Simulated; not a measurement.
# Mg(0001) + 1 ML Cl (top) / vacuum / Mg(0001) under bias, part 2 of 2

Wanted: I(V), the biased transmission and the potential profile of Mg(0001) + 1 ML Cl (top) / vacuum / Mg(0001).

unnamed code; plane-wave DFT, PBE, PAW files; relaxation of a short slab with its outermost layers held (the session's first sound run).

So far. Step 2 (Relaxing the junction's middle): The largest force component on a free atom ends at 0.024 eV/Å, under the tolerance of 0.03, after 6 steps.

## (3) Under bias

Bulk layers are now laid under and over the relaxed middle, so that the leads repeat exactly. The density is solved on a 7×7 mesh with one point along the slab's normal, since vacuum closes the cell; the transmission takes a finer 16×16 mesh, because tunnelling weighs small parts of the zone. The current is taken at 300 K, and the energy step of 0.036 eV resolves that Fermi function; the density is filled with the wider smearing of 0.1 eV, which the coarser mesh needs. The outer part of each lead acts as a reservoir. Both signs of the bias are run because the two electrodes differ.

This step: plane-wave DFT, PBE, PAW files; density and current solved under bias between two reservoirs (Landauer), middle relaxed in a short slab, bulk layers laid on.

System of this step: Mg(0001) + 1 ML Cl (top) / vacuum / Mg(0001). The cell holds 22 atoms: 21 Mg and 1 Cl. Cell: a = 3.209 Å, b = 3.209 Å, c = 71.104 Å, α = 90.0°, β = 90.0°, γ = 120.0°. It derives from Mg. Regions: left lead, 12 atoms (11 Mg and 1 Cl); right lead, 10 atoms (10 Mg). Vacuum lies along c.

Input file input.yaml:

```yaml
crystal:
  lattice:
    - [3.20927, 0.0, 0.0]
    - [-1.604635, 2.7793093476, 0.0]
    - [0.0, 0.0, 71.1039034675]
  atoms:
    - { symbol: Mg, position: [0.0, 0.0, 0.0984474784] }
    - { symbol: Mg, position: [0.3333333333, 0.6666666667, 0.1350863248] }
    - { symbol: Mg, position: [0.0, 0.0, 0.1717251713] }
    - { symbol: Mg, position: [0.3333333333, 0.6666666667, 0.2083640177] }
    - { symbol: Mg, position: [0.0, 0.0, 0.2450028641] }
    - { symbol: Mg, position: [0.3333333333, 0.6666666667, 0.2816417106] }
    - { symbol: Mg, position: [0.0, 0.0, 0.318280557] }
    - { symbol: Mg, position: [0.3333333333, 0.6666666667, 0.3549194034] }
    - { symbol: Mg, position: [0.0, 0.0, 0.3915582499] }
    - { symbol: Mg, position: [0.3333333333, 0.6666666667, 0.4277771404] }
    - { symbol: Mg, position: [0.0, 0.0, 0.4636197989] }
    - { symbol: Cl, position: [0.0, 0.0, 0.4949143841] }
    - { symbol: Mg, position: [0.0, 0.0, 0.5706800203] }
    - { symbol: Mg, position: [0.3333333333, 0.6666666667, 0.6084417501] }
    - { symbol: Mg, position: [0.0, 0.0, 0.6450805966] }
    - { symbol: Mg, position: [0.3333333333, 0.6666666667, 0.681719443] }
    - { symbol: Mg, position: [0.0, 0.0, 0.7183582894] }
    - { symbol: Mg, position: [0.3333333333, 0.6666666667, 0.7549971359] }
    - { symbol: Mg, position: [0.0, 0.0, 0.7916359823] }
    - { symbol: Mg, position: [0.3333333333, 0.6666666667, 0.8282748287] }
    - { symbol: Mg, position: [0.0, 0.0, 0.8649136752] }
    - { symbol: Mg, position: [0.3333333333, 0.6666666667, 0.9015525216] }
kpoints:
  mp_grid: { grid: [7, 7, 1] }
hamiltonian:
  xc: pbe
scf:
  occupations: { method: fermi_dirac, width: 0.1 }
  max_iter: 80
output:
  current_voltage:
    leads: [[3, 5], [17, 19]]
    bias: [0.5, -0.5, 1.0, -1.0]
    kmesh: [16, 16]
    de: 0.036
    electrode_ends: [11, 12]
  write_potential: true
  write_density: true
  volumetric_format: npy
  elf: true
```

Run with:

```bash
$ dft run input.yaml --threads 8 --pin off --max-ram 14336MiB --backend cpu --events-out ev --progress --plain --runs-dir out
```

Numbers of over 12 decimals in the logs are rounded to 6 here.

The log of the run:

```text
[...]
Crystal: 22 atoms, lattice volume = 634.215 Å³
Basis set: ecut = 420 eV, 12609 PW (Γ)
Bands: 131, of which v1, the nominal top of the filled ones, is band 109 counted from 1 (108 counted from 0)
Symmetry: 6 space group operations
[...]
k-points: 8 of 49 (time reversal used)
[...]
SCF iter   1: F=—  HF=-41482.959674 eV  |F-HF|=—  |Δ(HF+E_count)|=         —  Δρ=1.43e-2  dr2=9.34e2  ethr=1.77e-3  ⟨swp⟩=11.1  Hψ=4831  notcnv=0  defer=23
[...]
SCF iter  10: F=-41479.597613 eV  HF=-41479.597613 eV  |F-HF|=4.56e-8  |Δ(HF+E_count)|=   9.20e-9  Δρ=6.27e-7  dr2=4.82e-8  ethr=4.61e-11  ⟨swp⟩=13.9  Hψ=3693  notcnv=0
SCF 1 converged in 10 iterations: F = -41479.597613 eV  dr2 = 4.82e-8
[...]
bias +0 V, iteration  1: dr2 2.38e-2 eV, mean Fermi level 3.6901 eV
bias +0 V, iteration  2: dr2 2.37e-4 eV, mean Fermi level 3.6924 eV
bias +0 V, iteration  3: dr2 4.32e-5 eV, mean Fermi level 3.6926 eV
bias +0 V, iteration  4: dr2 1.51e-6 eV, mean Fermi level 3.6927 eV
bias +0 V, iteration  5: dr2 3.03e-7 eV, mean Fermi level 3.6927 eV
bias +0 V, iteration  6: dr2 2.50e-8 eV, mean Fermi level 3.6927 eV
bias +0.5 V, iteration  1: dr2 9.17e1 eV, mean Fermi level 3.6346 eV
bias +0.5 V, iteration  2: dr2 1.35e1 eV, mean Fermi level 3.6741 eV
bias +0.5 V, iteration  3: dr2 2.17e-2 eV, mean Fermi level 3.6794 eV
bias +0.5 V, iteration  4: dr2 2.33e-3 eV, mean Fermi level 3.6805 eV
bias +0.5 V, iteration  5: dr2 2.30e-4 eV, mean Fermi level 3.6798 eV
bias +0.5 V, iteration  6: dr2 3.66e-5 eV, mean Fermi level 3.6800 eV
bias +0.5 V, iteration  7: dr2 5.57e-6 eV, mean Fermi level 3.6800 eV
bias +0.5 V, iteration  8: dr2 1.26e-7 eV, mean Fermi level 3.6800 eV
bias +0.5 V, iteration  9: dr2 9.82e-9 eV, mean Fermi level 3.6800 eV
bias -0.5 V, iteration  1: dr2 6.22e-4 eV, mean Fermi level 3.7046 eV
bias -0.5 V, iteration  2: dr2 1.12e-4 eV, mean Fermi level 3.7059 eV
bias -0.5 V, iteration  3: dr2 1.54e-5 eV, mean Fermi level 3.7062 eV
bias -0.5 V, iteration  4: dr2 9.43e-7 eV, mean Fermi level 3.7064 eV
bias -0.5 V, iteration  5: dr2 1.94e-7 eV, mean Fermi level 3.7064 eV
bias -0.5 V, iteration  6: dr2 2.69e-9 eV, mean Fermi level 3.7064 eV
bias +1 V, iteration  1: dr2 3.35e-3 eV, mean Fermi level 3.6640 eV
bias +1 V, iteration  2: dr2 1.00e-3 eV, mean Fermi level 3.6659 eV
bias +1 V, iteration  3: dr2 1.57e-4 eV, mean Fermi level 3.6663 eV
bias +1 V, iteration  4: dr2 7.40e-6 eV, mean Fermi level 3.6665 eV
bias +1 V, iteration  5: dr2 2.18e-6 eV, mean Fermi level 3.6666 eV
bias +1 V, iteration  6: dr2 2.99e-8 eV, mean Fermi level 3.6666 eV
bias -1 V, iteration  1: dr2 3.54e-3 eV, mean Fermi level 3.7176 eV
bias -1 V, iteration  2: dr2 5.37e-3 eV, mean Fermi level 3.7183 eV
bias -1 V, iteration  3: dr2 1.16e-3 eV, mean Fermi level 3.7191 eV
bias -1 V, iteration  4: dr2 1.03e-4 eV, mean Fermi level 3.7193 eV
bias -1 V, iteration  5: dr2 6.06e-6 eV, mean Fermi level 3.7195 eV
bias -1 V, iteration  6: dr2 2.16e-6 eV, mean Fermi level 3.7196 eV
bias -1 V, iteration  7: dr2 1.02e-7 eV, mean Fermi level 3.7196 eV
bias -1 V, iteration  8: dr2 1.22e-8 eV, mean Fermi level 3.7196 eV
transmission: 141 of 1410 steps passed
transmission: 282 of 1410 steps passed
[...]
transmission: 1410 of 1410 steps passed
[...]
SCF converged after 10 iterations
Free energy (F): -41479.597613 eV
[...]
Internal energy: -41479.278760 eV  (E = F + TS)
E sigma→0 (E₀):  -41479.438187 eV
Entropy (-TS):   -0.318853 eV (-14.493 meV/atom)
Fermi energy:    3.691073 eV
[...]
--- Band table (eV; the first three rows and the last of 8) ---
  k-point 0: bands = [... 105 lower, 1.5954, 1.9673, 2.3059, 2.9144, 3.4456, 3.8151, 3.8151, 3.8426, ... 18 higher]
  k-point 1: bands = [... 105 lower, 1.9795, 2.3235, 2.6736, 2.8649, 3.3253, 3.6383, 3.8170, 4.2191, ... 18 higher]
  k-point 2: bands = [... 105 lower, 2.5874, 3.1037, 3.2757, 3.4248, 3.7766, 4.3050, 4.8630, 5.1787, ... 18 higher]
  k-point 7: bands = [... 105 lower, 4.0122, 4.0300, 4.0472, 4.0571, 4.0891, 4.1321, 4.1836, 4.2117, ... 18 higher]
--- Current–voltage curve ---
  leads      : [3, 5] from 7.00 to 27.84 and [17, 19] from 43.26 to 64.10 Å, reservoirs outside 20.26 and 50.84
  electrodes : end at 35.19 and 40.58 Å
  density    : 176 bands, filled at a thermal energy of 1.000e-1 eV; current at 300 K
  bias (V)   current (A)   every other point   every other energy   edges, levels   drop (V)   electrons moved   misfit (meV)   iterations
        +0      0.0000e0            0.0000e0             0.0000e0        0.0000e0     +0.000            0.00e0           64.9   6
      +0.5     5.5902e-8           4.4683e-8            5.5773e-8      3.7217e-12     +0.497           8.01e-3           64.7   9
      -0.5    -3.9968e-8          -3.9829e-8           -3.9996e-8      2.4748e-11     -0.497          -8.03e-3           64.0   6
        +1     1.4158e-7           1.6423e-7            1.4142e-7      3.8860e-10     +0.995           1.59e-2           64.8   6
        -1    -7.7853e-8          -7.7403e-8           -7.7864e-8      1.0731e-12     -0.994          -1.61e-2           62.9   8
  At 0 V the conductance is 9.0874e-8 S, 1.0188e12 S/m².
```

Run time: 4.2 min. Hardware: 8 threads of Arm Neoverse V2, shared host; peak memory 4.1 GiB; 27 min of CPU time.

Numbers from this step:

- free energy: -41479.5976 eV
- energy at zero smearing: -41479.4382 eV
- Fermi energy: 3.691 eV
- conductance at 0 V: 1.02e12 S/m²
- conductance at 0 V per cell: 0.001173 G₀
- current at 0.5 V: 5.59e-8 A
- voltage drop at 0.5 V: 0.4975 V
- current at -0.5 V: -4.00e-8 A
- voltage drop at -0.5 V: -0.4971 V
- current at 1 V: 1.42e-7 A
- voltage drop at 1 V: 0.9949 V
- current at -1 V: -7.79e-8 A
- voltage drop at -1 V: -0.9944 V
- cell area: 8.920 Å²
- I/V at the lowest positive bias, per cell: 0.001443 G₀

Cell area 8.920 Å². Table of current through one cell, I by bias:

```csv
bias (V),"current through one cell, I (nA)"
-1.000,-77.9
-0.500,-40.0
0.000,0
0.500,55.9
1.000,142
```

Curves for up to five of the biases; the window between the two Fermi levels is ±V/2. Transmission per spin, zone mean against energy, zero at the mean Fermi level; read off at these points:

```
energy (eV)      0 V    0.5 V   -0.5 V      1 V     -1 V
     -0.792        -        -        -   9.5e-4   4.4e-4
     -0.720        -        -        -   6.3e-4   4.6e-4
     -0.648        -        -        -   6.6e-4   5.9e-4
     -0.612        -        -        -   9.2e-4   6.3e-4
     -0.540        -  0.00138   4.7e-4  0.00137   4.4e-4
     -0.468        -  0.00162   5.9e-4  0.00156   5.9e-4
     -0.396        -  0.00190   8.1e-4  0.00164   6.1e-4
     -0.360        -  0.00165   9.4e-4  0.00161   6.0e-4
     -0.288   9.5e-4  0.00140   5.2e-4  0.00179   7.2e-4
     -0.216  0.00112  0.00169   7.3e-4  0.00215   8.0e-4
     -0.144  0.00138  0.00108   7.8e-4  0.00228   8.5e-4
     -0.108  0.00164  0.00112   9.3e-4  0.00188   8.9e-4
     -0.036  0.00101  0.00123  0.00101  0.00178   9.4e-4
      0.000  0.00111  0.00132  0.00102  0.00196   9.6e-4
      0.036  0.00123  0.00142  0.00107  0.00194  0.00101
      0.108  0.00138  0.00178  0.00119  0.00134  0.00112
      0.144  0.00143  0.00219  0.00125  0.00148  0.00119
      0.216  0.00158  0.00125  0.00130  0.00162  0.00121
      0.288  0.00171  0.00160  0.00142  0.00185  0.00127
      0.360        -  0.00178  0.00161  0.00243  0.00137
      0.396        -  0.00194  0.00163  0.00276  0.00141
      0.468        -  0.00207  0.00170  0.00170  0.00149
      0.540        -  0.00216  0.00180  0.00213  0.00158
      0.612        -        -        -  0.00236  0.00167
      0.648        -        -        -  0.00250  0.00171
      0.720        -        -        -  0.00260  0.00181
      0.792        -        -        -  0.00290  0.00191
```

Table of open channels of the leads at 0 V, zone mean by energy, zero at the Fermi level:

| energy (eV) | channels left | channels right |
| --- | --- | --- |
| -0.288 | 0.824 | 0.848 |
| -0.252 | 0.824 | 0.824 |
| -0.216 | 0.871 | 0.871 |
| -0.180 | 0.895 | 0.895 |
| -0.144 | 0.941 | 0.941 |
| -0.108 | 0.941 | 0.941 |
| -0.072 | 0.941 | 0.941 |
| -0.036 | 0.941 | 0.941 |
| 0.000 | 0.918 | 0.918 |
| 0.036 | 1.06 | 1.06 |
| 0.072 | 1.06 | 1.06 |
| 0.108 | 0.965 | 0.965 |
| 0.144 | 0.988 | 0.988 |
| 0.180 | 1.08 | 1.08 |
| 0.216 | 1.01 | 1.01 |
| 0.252 | 1.01 | 1.01 |
| 0.288 | 1.04 | 0.965 |

The Hartree potential energy less that at 0 V, planar mean by z:

```
z (Å)  0.5 V (eV)  -0.5 V (eV)  1 V (eV)  -1 V (eV)
    0     -0.0212       0.0088   -0.0367     0.0208
    5       0.220       -0.223     0.440     -0.448
   10       0.237       -0.236     0.473     -0.471
   15       0.237       -0.236     0.474     -0.473
   20       0.237       -0.232     0.474     -0.464
   25       0.237       -0.236     0.474     -0.472
   30       0.237       -0.235     0.473     -0.472
   35       0.233       -0.232     0.461     -0.465
   40      -0.269        0.269    -0.539      0.538
   45      -0.263        0.264    -0.527      0.526
   50      -0.261        0.264    -0.523      0.527
   55      -0.261        0.264    -0.524      0.528
   60      -0.265        0.264    -0.528      0.528
   65      -0.263        0.266    -0.530      0.532
   70     -0.0771       0.0643    -0.147      0.131
```

Electrostatic potential energy in the ca plane at fractional y = 1.000, with atoms of Mg and Cl within 0.2 Å of it. With pseudopotentials it is smooth inside the atoms' cores, unlike the true potential.

Ten even steps from '0' (-59 eV) to '9' (10 eV), each cell a mean:
```
99861026899999998620168731259999999998620168
99886568899999999865689875689999999998865688
99998889999888899988899999999999999999988899
89999999998888899999999999999999999999999999
89999899998888899998999999999999999999998999
99988788999888999887889988899999999999887889
99874247899999998742478853479999999998742478
99850016899999998610068621158999999998600068
```
Columns run along c (16.0 Å, from fractional 0.37 to 0.59 of the cell; values clipped at the 3rd and 97th percentile), rows up along a (3.2 Å). Atoms in or near the plane, at fractional coordinates: Mg at (0.39, 0.00), Mg at (0.46, 0.00), Cl at (0.49, 0.00), Mg at (0.57, 0.00).

ELF in the ca plane at fractional y = 1.000, with atoms of Mg and Cl within 0.2 Å of it. It is the smooth field of the valence electrons, not physical close to the nuclei.

Values, 5 rows by 16 columns, each cell a mean:
```
0.49 0.23 0.22 0.55 0.58 0.49 0.21 0.25 0.73 0.76 0.69 0.07 0.09 0.20 0.30 0.20
0.48 0.27 0.27 0.49 0.18 0.45 0.36 0.12 0.48 0.67 0.34 0.02 0.10 0.46 0.27 0.34
0.42 0.53 0.50 0.40 0.05 0.38 0.62 0.24 0.13 0.18 0.06 0.00 0.10 0.56 0.66 0.52
0.50 0.19 0.19 0.53 0.30 0.48 0.25 0.12 0.63 0.81 0.50 0.03 0.10 0.37 0.17 0.25
0.47 0.26 0.25 0.54 0.62 0.48 0.23 0.26 0.72 0.64 0.71 0.08 0.09 0.17 0.33 0.22
```
Columns run along c (16.0 Å, from fractional 0.37 to 0.59 of the cell), rows up along a (3.2 Å). Atoms in or near the plane, at fractional coordinates: Mg at (0.39, 0.00), Mg at (0.46, 0.00), Cl at (0.49, 0.00), Mg at (0.57, 0.00).

Valence density in the ca plane at fractional y = 1.000, with atoms of Mg and Cl within 0.2 Å of it. It is the smooth field of the valence electrons, not physical close to the nuclei.

Ten steps, logarithmic in the rise over the least value, from '0' (0 e/Å³) to '9' (25 e/Å³), each cell a mean:
```
00027862000000000278722343432000000000178720
00002320000000000023211234321000000000023200
00000000000000000000000112110000000000000000
00000000000000000000000000000000000000000000
00000000000000000000000011100000000000000000
00000100000000000001001123210000000000001100
00014641000000000146511344431000000000146410
00038972000000000289832342342000000000289830
```
Columns run along c (16.0 Å, from fractional 0.37 to 0.59 of the cell), rows up along a (3.2 Å). Atoms in or near the plane, at fractional coordinates: Mg at (0.39, 0.00), Mg at (0.46, 0.00), Cl at (0.49, 0.00), Mg at (0.57, 0.00).

The biased cycles converged, and the potential of a lead differs from one period to the next by at most 65 meV, more than the few hundredths of an eV wanted.

By hand: at 1 V the transmission averages 0.00183 per spin between −V/2 and V/2, so I ≈ G0 T V = 7.748×10⁻⁵ S × 0.00183 × 1 V = 1.4e-7 A, against 1.4e-7 A from the program's sum.

## (4) Differences of the sweep

This step: plane-wave DFT, PBE, PAW files; density and current solved under bias between two reservoirs (Landauer), differences of the sweep.

The dI/dV by differences by bias:

```
bias (V)  dI/dV by differences (G0 a cell)
  -0.750                            9.8e-4
  -0.250                           0.00103
   0.250                           0.00144
   0.750                           0.00221
```

Rectification, by row:

| \|V\| (V) | I(+V) / \|I(-V)\| |
| --- | --- |
| 0.5 | 1.399 |
| 1 | 1.819 |

## (5) What came out

```yaml
conductance_at_0_v: 1.0e12 S/m²
current_density_at_minus_1_v: -8.73e11 A/m²
current_density_at_minus_0p5_v: -4.48e11 A/m²
current_density_at_0p5_v: 6.27e11 A/m²
current_density_at_1_v: 1.59e12 A/m²
voltage_drop_at_1_v: 0.995 V
```

In words: The junction passes 1.6e12 A/m² at 1 V and has a conductance of 1.0e12 S/m² at 0 V. With 0.0012 G0 per surface cell the junction is in the tunnelling regime. 99.5 % of the bias falls between the cuts in the two leads at 1 V, the rest at the reservoirs. From 0.5 to 1 V in size, I/V changes by a factor of 1.3 on the positive branch (superlinear) and 0.97 on the negative one (near linear). At ±1 V the current is 1.8 times larger when the lower lead has the higher Fermi level, and the half mesh gives the same sense (2.1). The leads' potential fails to repeat by up to 65 meV, more than the few hundredths of an eV wanted. On every other k-point the current differs by up to 20 % (at 0.5 V), so the mesh isn't converged. After relaxation the Cl layer stands 2.2 Å over the lower face and 5.4 Å under the upper one. A full monolayer in a 1×1 cell is an idealisation; many of these adsorbates order at lower coverage.

[Logs are printed without paths, hosts, clocks, repeated set-up lines and the standing remarks that a program may print on its own settings, such as how far it seeks lower states.]

[Hosts, paths, dates, database ids (printed as entryN), source tags and the programs' standing remarks are cut or masked in the printed files.]
